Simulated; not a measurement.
# Scatterers in a linear Pt chain, part 4 of 7

Wanted: T(E), conductance and thermopower of the chain with each of a few defects.

DFT PBE, plane waves, PAW; relaxation of a chain's period (the session's first sound run).

So far, transmission at the energy nearest the Fermi level, one spin: step 5 (the open system) 0.350. Also conductance of the lead as this run defines it (G₀): step 3 (the perfect wire) 4.00.

## (7) Relaxation of the scattering region, spin collinear

This step: DFT PBE, plane waves, PAW; relaxation of a junction in a chain, ends held.

System of this step: linear Pt chain, one Pt replaced by Hf. The cell holds 13 atoms: 12 Pt and 1 Hf. Cell: a = 7.500 Å, b = 7.500 Å, c = 31.272 Å, α = 90.0°, β = 90.0°, γ = 90.0°. Regions: held atoms, 8 atoms (8 Pt); free atoms, 5 atoms (4 Pt and 1 Hf). Vacuum lies along a and b. The structure's axis is c.

5 atoms at the defect are free to relax, while 8 stay where the perfect chain has them, so that the ends still repeat as a lead.

input.yaml

```yaml
crystal:
  lattice:
    - [7.5, 0.0, 0.0]
    - [0.0, 7.5, 0.0]
    - [0.0, 0.0, 31.2717103892]
  atoms:
    - { symbol: Pt, position: [0.5, 0.5, 0.0] }
    - { symbol: Pt, position: [0.5, 0.5, 0.075196277] }
    - { symbol: Pt, position: [0.5, 0.5, 0.150392553] }
    - { symbol: Pt, position: [0.5, 0.5, 0.22558883] }
    - { symbol: Pt, position: [0.5, 0.5, 0.300785106] }
    - { symbol: Pt, position: [0.5, 0.5, 0.375981383] }
    - { symbol: Hf, position: [0.5, 0.5, 0.462401862], spin: 1.0 }
    - { symbol: Pt, position: [0.5, 0.5, 0.54882234] }
    - { symbol: Pt, position: [0.5, 0.5, 0.624018617] }
    - { symbol: Pt, position: [0.5, 0.5, 0.699214894] }
    - { symbol: Pt, position: [0.5, 0.5, 0.77441117] }
    - { symbol: Pt, position: [0.5, 0.5, 0.849607447] }
    - { symbol: Pt, position: [0.5, 0.5, 0.924803723] }
magnetization:
  spin_polarized: true
kpoints:
  mp_grid: { grid: [1, 1, 2] }
scf:
  occupations: { method: fermi_dirac, width: 0.05 }
hamiltonian:
  xc: pbe
relax:
  constraints: [{ sites: [0, 1, 2, 3, 9, 10, 11, 12] }]
  f_tol: 0.03
  max_steps: 40
```

Launch:

```
$ dft run input.yaml --threads 4 --pin off --max-ram 8192MiB --backend cpu --events-out ev --progress --plain --runs-dir out
```

Numbers of over 12 decimals in the logs are rounded to 6 here.

The program printed:

```text
[...]
Crystal: 13 atoms, lattice volume = 1759.034 Å³
Basis set: ecut = 420 eV, 34449 PW (Γ), exchange–correlation on 108×108×432 points (8 copies of the dense FFT grid, shifted against one another)
Bands: 146, of which v1, the nominal top of the filled ones, is band 121 counted from 1 (120 counted from 0)
Symmetry: 16 space group operations
[...]
k-points: 2
[...]
Starting moments: Σ|m| = 1 μB on 1 of 13 sites
[...]
SCF iter   1: F=—  HF=-165967.959604 eV  |F-HF|=—  |Δ(HF+E_count)|=         —  Δρ=1.61e-2 (↑1.61e-2 ↓1.51e-2)  dr2=1.90e1  dr2_m=6.58e-2  M=0.229 μB ∫|m|=0.598 μB  β_m=0.30  ethr=3.10e-3  ⟨swp⟩=6.5  Hψ=2179  notcnv=0  defer=2
[...]
SCF iter  15: F=-165963.873025 eV  HF=-165963.873025 eV  |F-HF|=3.68e-8  |Δ(HF+E_count)|=   6.76e-8  Δρ=1.79e-6 (↑1.39e-6 ↓1.79e-6)  dr2=4.91e-8  dr2_m=3.65e-8  M=0.001 μB ∫|m|=0.003 μB  ethr=4.20e-11  ⟨swp⟩=3.0  Hψ=1094  notcnv=0
[...]
SCF 1 converged in 15 iterations: F = -165963.873025 eV  dr2 = 4.91e-8
[...]
relax step   1: F+E_penalty+E_count = -165963.87302467 eV  Δ(F+E_penalty+E_count) = +0.000e0 eV  max|allowed force component| = 4.124e0 eV/Å  Δτ_max = 0.0000 Å  (15 SCF iters, dr2 threshold 2.25e-5 eV, accepted)
[...]
Starting moments: Σ|m| = 1 μB on 1 of 13 sites; this step starts from the density that it was given
[...]
SCF iter   1: F=—  HF=-165965.258568 eV  |F-HF|=—  |Δ(HF+E_count)|=         —  Δρ=4.15e-3 (↑4.15e-3 ↓4.15e-3)  dr2=2.10e0  dr2_m=5.82e-8  M=0.001 μB ∫|m|=0.003 μB  β_m=0.30  ethr=8.52e-4  ⟨swp⟩=1.0  Hψ=2216  notcnv=0  defer=19
[...]
spin=Collinear: Resta preconditioning applied to the charge; magnetization (m = ρ↑ − ρ↓) channel mixes plain (no charge-response kernel on spin).
SCF iter   2: F=—  HF=-165967.212592 eV  |F-HF|=—  |Δ(HF+E_count)|=    1.95e0  Δρ=1.39e-2 (↑1.39e-2 ↓1.39e-2)  dr2=1.47e2  dr2_m=3.98e-7  M=0.002 μB ∫|m|=0.003 μB  β_m=0.06  ethr=8.52e-4  ⟨swp⟩=3.5  Hψ=762  notcnv=0  defer=38  recentre
[...]
SCF iter  11: F=-165965.125581 eV  HF=-165965.125652 eV  |F-HF|=7.09e-5  |Δ(HF+E_count)|=   2.98e-6  Δρ=2.58e-5 (↑2.57e-5 ↓2.58e-5)  dr2=8.73e-5  dr2_m=2.16e-9  M=0.001 μB ∫|m|=0.002 μB  ethr=4.13e-8  ⟨swp⟩=2.5  Hψ=1834  notcnv=0
[...]
SCF 2 converged in 11 iterations: F = -165965.125581 eV  dr2 = 8.73e-5
[...]
relax step   2: F+E_penalty+E_count = -165965.12558075 eV  Δ(F+E_penalty+E_count) = -1.253e0 eV  max|allowed force component| = 2.402e0 eV/Å  Δτ_max = 0.1981 Å  (11 SCF iters, dr2 threshold 1.00e-4 eV, accepted)
[...]
SCF iter   9: F=-165965.576035 eV  HF=-165965.576067 eV  |F-HF|=3.26e-5  |Δ(HF+E_count)|=   5.41e-5  Δρ=1.74e-5 (↑1.74e-5 ↓1.74e-5)  dr2=4.08e-5  dr2_m=4.91e-10  M=0.001 μB ∫|m|=0.001 μB  ethr=4.13e-8  ⟨swp⟩=2.0  Hψ=1728  notcnv=0
[...]
SCF 3 converged in 9 iterations: F = -165965.576035 eV  dr2 = 4.08e-5
relax step   3: F+E_penalty+E_count = -165965.57603481 eV  Δ(F+E_penalty+E_count) = -4.505e-1 eV  max|allowed force component| = 3.602e-1 eV/Å  Δτ_max = 0.1949 Å  (9 SCF iters, dr2 threshold 1.00e-4 eV, accepted)
[...]
relax step   4: F+E_penalty+E_count = -165965.58587125 eV  Δ(F+E_penalty+E_count) = -9.836e-3 eV  max|allowed force component| = 1.188e-1 eV/Å  Δτ_max = 0.0287 Å  (12 SCF iters, dr2 threshold 8.11e-6 eV, accepted)
[...]
relax step   5: F+E_penalty+E_count = -165965.58664795 eV  Δ(F+E_penalty+E_count) = -7.767e-4 eV  max|allowed force component| = 7.017e-2 eV/Å  Δτ_max = 0.0147 Å  (9 SCF iters, accepted)
SCF iter   1: F=—  HF=-165965.588492 eV  |F-HF|=—  |Δ(HF+E_count)|=         —  Δρ=1.62e-4 (↑1.62e-4 ↓1.62e-4)  dr2=8.26e-3  dr2_m=2.14e-10  M=0.000 μB ∫|m|=0.001 μB  β_m=0.65  ethr=3.19e-5  ⟨swp⟩=2.0  Hψ=730  notcnv=0  defer=38
[...]
SCF iter  10: F=-165965.587043 eV  HF=-165965.587043 eV  |F-HF|=4.27e-8  |Δ(HF+E_count)|=   6.14e-9  Δρ=5.88e-7 (↑5.67e-7 ↓5.88e-7)  dr2=5.15e-8  dr2_m=5.36e-11  M=0.000 μB ∫|m|=0.000 μB  ethr=4.13e-11  ⟨swp⟩=3.0  Hψ=1533  notcnv=0
[...]
SCF 6 converged in 10 iterations: F = -165965.587043 eV  dr2 = 5.15e-8
relax step   6: F+E_penalty+E_count = -165965.58704288 eV  Δ(F+E_penalty+E_count) = -3.949e-4 eV  max|allowed force component| = 1.937e-3 eV/Å  Δτ_max = 0.0053 Å  (10 SCF iters, accepted)
SCF converged after 10 iterations
Magnetization: 0.0002 μB (121.0001 up, 120.9999 down)
Absolute magnetization: 0.0004 μB (∫|ρ↑−ρ↓|, with the PAW one-centre terms)
[...]
Per-site moments (μB) at R_I (Å): [(-2.409126427834436e-5, 0.970000), (-3.837873241340229e-6, 0.970000), (2.2061500066614932e-5, 0.970000), (4.0687071510214524e-5, 0.970000), (3.7886704334184844e-5, 0.992617), (1.0136349442360345e-6, 0.960877), (9.368322146052592e-7, 0.960877), (1.0136349441777372e-6, 0.960877), (3.7886704334097626e-5, 0.992617), (4.0687071510148584e-5, 0.970000), (2.206150006648758e-5, 0.970000), (-3.8378732413322656e-6, 0.970000), (-2.4091264278291576e-5, 0.970000)]
Free energy (F): -165965.587043 eV
[...]
Internal energy: -165965.441855 eV  (E = F + TS)
E sigma→0 (E₀):  -165965.514449 eV
Entropy (-TS):   -0.145188 eV (-11.168 meV/atom)
Fermi energy:    -2.421957 eV
[...]
--- Forces (eV/Å), atoms counted from 1 ---
  atom   1  Pt    -0.00000000     0.00000000     0.27504867
  atom   2  Pt    -0.00000000     0.00000000     0.47826495
  atom   3  Pt     0.00000000     0.00000000     0.14648643
  atom   4  Pt    -0.00000000    -0.00000000     0.17602697
  atom   5  Pt    -0.00000000     0.00000000     0.00014656
  atom   6  Pt     0.00000000     0.00000000    -0.00193717
  atom   7  Hf     0.00000000     0.00000000     0.00000000
  atom   8  Pt     0.00000000     0.00000000     0.00193717
  atom   9  Pt    -0.00000000    -0.00000000    -0.00014656
  atom  10  Pt    -0.00000000    -0.00000000    -0.17602697
  atom  11  Pt     0.00000000     0.00000000    -0.14648643
  atom  12  Pt    -0.00000000    -0.00000000    -0.47826495
  atom  13  Pt    -0.00000000     0.00000000    -0.27504867
  max |Σ_I F_I| component: 5.55e-17 eV/Å
--- Relaxed structure (6 steps of the walk, 6 accepted, 0 SCFs on fresh bases) ---
  F+E_penalty+E_count = -165965.58704288 eV   max|allowed force component| = 1.937e-3 eV/Å
  atoms:
    - { symbol: Pt, position: [0.5, 0.5, 1.9230769007142573e-10] }
    - { symbol: Pt, position: [0.5, 0.5, 0.075196] }
    - { symbol: Pt, position: [0.5, 0.5, 0.150393] }
    - { symbol: Pt, position: [0.5, 0.5, 0.225589] }
    - { symbol: Pt, position: [0.5, 0.5, 0.302538] }
    - { symbol: Pt, position: [0.5, 0.5, 0.387913] }
    - { symbol: Hf, position: [0.5, 0.5, 0.462402] }
    - { symbol: Pt, position: [0.5, 0.5, 0.536891] }
    - { symbol: Pt, position: [0.5, 0.5, 0.622265] }
    - { symbol: Pt, position: [0.5, 0.5, 0.699215] }
    - { symbol: Pt, position: [0.5, 0.5, 0.774411] }
    - { symbol: Pt, position: [0.5, 0.5, 0.849607] }
    - { symbol: Pt, position: [0.5, 0.5, 0.924804] }
```

It took 61 s on 4 threads of Intel Xeon 6975P-C (Granite Rapids), shared host; peak memory 4 GiB.

Step by step:

```
step  energy less that of the first step (eV)  largest force component (eV/Å)
   1                                   0.0000                          4.1240
   2                                  -1.2526                          2.4024
   3                                  -1.7030                          0.3602
   4                                  -1.7128                          0.1188
   5                                  -1.7136                          0.0702
   6                                  -1.7140                          0.0019
```

Forces are held to the 16 operations that the run works with; a distortion that breaks them can't arise in this run.

The atoms that moved most (Å):

```
atom     dx     dy      dz  length
 Pt6  0.000  0.000   0.373   0.373
 Pt8  0.000  0.000  -0.373   0.373
 Pt5  0.000  0.000   0.055   0.055
 Pt9  0.000  0.000  -0.055   0.055
```

Final coordinates:

```cif
data_structure
_symmetry_space_group_name_H-M 'P 1'
_symmetry_Int_Tables_number 1
_cell_length_a 7.5000
_cell_length_b 7.5000
_cell_length_c 31.2717
_cell_angle_alpha 90.000
_cell_angle_beta 90.000
_cell_angle_gamma 90.000
_cell_volume 1759.03
loop_
_atom_site_label
_atom_site_type_symbol
_atom_site_fract_x
_atom_site_fract_y
_atom_site_fract_z
_atom_site_occupancy
Pt1 Pt 0.50000 0.50000 0.00000 1
Pt2 Pt 0.50000 0.50000 0.07520 1
Pt3 Pt 0.50000 0.50000 0.15039 1
Pt4 Pt 0.50000 0.50000 0.22559 1
Pt5 Pt 0.50000 0.50000 0.30254 1
Pt6 Pt 0.50000 0.50000 0.38791 1
Hf7 Hf 0.50000 0.50000 0.46240 1
Pt8 Pt 0.50000 0.50000 0.53689 1
Pt9 Pt 0.50000 0.50000 0.62227 1
Pt10 Pt 0.50000 0.50000 0.69921 1
Pt11 Pt 0.50000 0.50000 0.77441 1
Pt12 Pt 0.50000 0.50000 0.84961 1
Pt13 Pt 0.50000 0.50000 0.92480 1
```

Numbers from this step:

| Quantity | Value |
| --- | --- |
| energy at zero smearing | -165965.5144 eV |

The largest force component on a free atom ends at 0.002 eV/Å, under the limit of 0.03. Hf ends nearest to Pt at 2.33 Å and Pt at 2.33 Å.

## (8) Transmission

This step: DFT PBE, plane waves, PAW; transmission of a junction in a chain.

The transmission is computed for this geometry in the same way.

input.yaml

```yaml
crystal:
  lattice:
    - [7.5, 0.0, 0.0]
    - [0.0, 7.5, 0.0]
    - [0.0, 0.0, 31.2717103892]
  atoms:
    - { symbol: Pt, position: [0.5, 0.5, 2.0e-10] }
    - { symbol: Pt, position: [0.5, 0.5, 0.0751962767] }
    - { symbol: Pt, position: [0.5, 0.5, 0.1503925532] }
    - { symbol: Pt, position: [0.5, 0.5, 0.2255888297] }
    - { symbol: Pt, position: [0.5, 0.5, 0.3025383822] }
    - { symbol: Pt, position: [0.5, 0.5, 0.3879128592] }
    - { symbol: Hf, position: [0.5, 0.5, 0.4624018617] }
    - { symbol: Pt, position: [0.5, 0.5, 0.5368908642] }
    - { symbol: Pt, position: [0.5, 0.5, 0.6222653412] }
    - { symbol: Pt, position: [0.5, 0.5, 0.6992148937] }
    - { symbol: Pt, position: [0.5, 0.5, 0.7744111702] }
    - { symbol: Pt, position: [0.5, 0.5, 0.8496074467] }
    - { symbol: Pt, position: [0.5, 0.5, 0.9248037232] }
kpoints:
  mp_grid: { grid: [1, 1, 4] }
scf:
  occupations: { method: fermi_dirac, width: 0.05 }
hamiltonian:
  xc: pbe
output:
  transmission:
    e_range: [-2, 2]
    de: 0.035
    kmesh: [1, 1]
    reduced_basis: true
    leads: [[12, 0]]
  dos: { projected: true, e_range: [-4, 3] }
  write_potential: true
  write_density: true
  volumetric_format: npy
```

The program printed:

```text
[...]
Crystal: 13 atoms, lattice volume = 1759.034 Å³
Basis set: ecut = 420 eV, 34449 PW (Γ)
Bands: 146, of which v1, the nominal top of the filled ones, is band 121 counted from 1 (120 counted from 0)
Symmetry: 16 space group operations
[...]
k-points: 3 of 4
[...]
SCF iter   1: F=—  HF=-165965.948900 eV  |F-HF|=—  |Δ(HF+E_count)|=         —  Δρ=7.54e-3  dr2=1.03e1  ethr=1.77e-3  ⟨swp⟩=6.0  Hψ=1602  notcnv=0  defer=9
[...]
SCF iter  12: F=-165965.613930 eV  HF=-165965.613930 eV  |F-HF|=1.43e-8  |Δ(HF+E_count)|=   4.32e-8  Δρ=1.17e-6  dr2=4.18e-8  ethr=4.13e-11  ⟨swp⟩=2.0  Hψ=1044  notcnv=0
SCF 1 converged in 12 iterations: F = -165965.613930 eV  dr2 = 4.18e-8
[...]
transmission: 39 of 234 steps passed
transmission: 78 of 234 steps passed
[...]
transmission: 234 of 234 steps passed
[...]
SCF converged after 12 iterations
Free energy (F): -165965.613930 eV
[...]
Internal energy: -165965.500036 eV  (E = F + TS)
E sigma→0 (E₀):  -165965.556983 eV
Entropy (-TS):   -0.113893 eV (-8.761 meV/atom)
Fermi energy:    -2.482306 eV
[...]
--- Band table (eV) ---
  k-point 0: bands = [... 117 lower, -2.8437, -2.8437, -2.6342, -2.4449, -2.3591, -2.2864, -2.2437, -2.2437, ... 21 higher]
  k-point 1: bands = [... 117 lower, -2.7912, -2.7912, -2.6739, -2.6338, -2.4185, -2.2835, -2.2835, -2.2300, ... 21 higher]
  k-point 2: bands = [... 117 lower, -2.8661, -2.7377, -2.7377, -2.6777, -2.4037, -2.3269, -2.3269, -2.2344, ... 21 higher]
--- Transmission ---
  basis      : 497 plane waves across, 39 finite elements along
  points     : 1, standing for a mesh of 1 x 1
[...]
filled         : 47.0 meV under the level at which it is neutral
    channels       : 4.000000e0 a spin
[...]
junction   : crystal 0 to crystal 0, -0.48 to 28.44 Å
    transmission   : 1.242166e0 a spin
[...]
conductance    : 1.7014e14 S/m² at 300 K (1.7009e14 on every other energy)
[...]
resistance     : 4.0625e-3 Ω µm² beyond half of each lead's own
```

The job ended after 36 s (4 threads; peak memory 3.5 GiB).

Numbers from this step:

- energy at zero smearing: -165965.5570 eV
- transmission at the energy nearest the Fermi level, one spin: 1.242
- step of the lead's Hamiltonian: 85.6 meV
- conductance of the junction: 1.235 G₀

Transmission, one spin against energy, zero at the Fermi level:

energy (eV), transmission, one spin and a bar:
```
    -2.00       1.15 ############################
    -1.90       1.08 ##########################
    -1.79       1.02 ########################
    -1.69       0.89 #####################
    -1.58       0.77 ##################
    -1.48       0.69 #################
    -1.37       1.19 #############################
    -1.33       1.22 #############################
    -1.23       1.18 ############################
    -1.12       1.12 ###########################
    -1.02       1.08 ##########################
    -0.92       1.05 #########################
    -0.81       1.03 #########################
    -0.70       1.03 #########################
    -0.60       1.05 #########################
    -0.49       1.08 ##########################
    -0.39       1.11 ###########################
    -0.28       1.15 ############################
    -0.18       1.19 #############################
    -0.07       1.23 ##############################
    -0.01       1.24 ##############################
     0.07       1.23 ##############################
     0.17       1.16 ############################
     0.28       1.12 ###########################
     0.38       1.08 ##########################
     0.48       1.06 #########################
     0.59       1.03 #########################
     0.69       0.99 ########################
     0.80       0.91 ######################
     0.91       0.71 #################
     1.01       0.33 ########
     1.11       0.02 
     1.22       0.05 #
     1.36       0.26 ######
     1.47       0.39 #########
     1.57       0.49 ###########
     1.68       0.55 #############
     1.78       0.61 ##############
     1.89       0.65 ###############
     1.99       0.68 ################
```

Open channels of the lead, one spin against energy, zero at the Fermi level:

```
energy (eV)  open channels of the lead, one spin
     -2.000                                    3
     -1.790                                    3
     -1.615                                    4
     -1.405                                    6
     -1.195                                    6
     -0.985                                    6
     -0.810                                    6
     -0.600                                    6
     -0.390                                    4
     -0.215                                    4
     -0.005                                    4
      0.205                                    4
      0.415                                    3
      0.590                                    3
      0.800                                    3
      1.010                                    1
      1.185                                    1
      1.395                                    1
      1.605                                    1
      1.815                                    1
```

Projected DOS an atom over height of the atomic layer and energy from the Fermi level. Layers: Pt Pt Pt Pt Pt Pt Hf Pt Pt Pt Pt Pt Pt (hydrogen named only where alone); broadened by a Gaussian of 0.15 eV, since few k-points sample the long cell.

Ten even steps from '_' (0.0 states/eV) to '@' (10.5 states/eV), each cell a mean:
```
____________--____________
____________@@____________
____________--____________
......______________......
..........______..........
....::::::______::::::....
..__..::++______++::..__..
--....--@@______@@--....--
==--::..==______==..::--==
--==------______------==--
----::==::::__::::==::----
==--====..%%__%%..====--==
--==**::::##__##::::**==--
....::..__::..::__..::....
______..__::..::__..______
__________::__::__________
__________::__::__________
__..__..__..__..__..__..__
______..__::..::__..______
..__....__::..::__....__..
..__....__________....__..
__..::..__________..::..__
```
Columns: height of the atomic layer (Å) from 6.3e-9 to 28.9 (not evenly spaced); rows upwards: energy from the Fermi level (eV) from -3.98 to 1.47.

The conductance is 1.24 G₀, with 4 channels a spin open in the lead. The lead's Hamiltonian steps by 85.6 meV, which the program calls too much for a lead.

(Part 4 of 7 ends here.)

[Logs are printed without paths, hosts, clocks, repeated set-up lines and the standing remarks that a program may print on its own settings, such as how far it seeks lower states.]

[Hosts, paths, dates, database ids (printed as entryN), source tags and the programs' standing remarks are cut or masked in the printed files.]
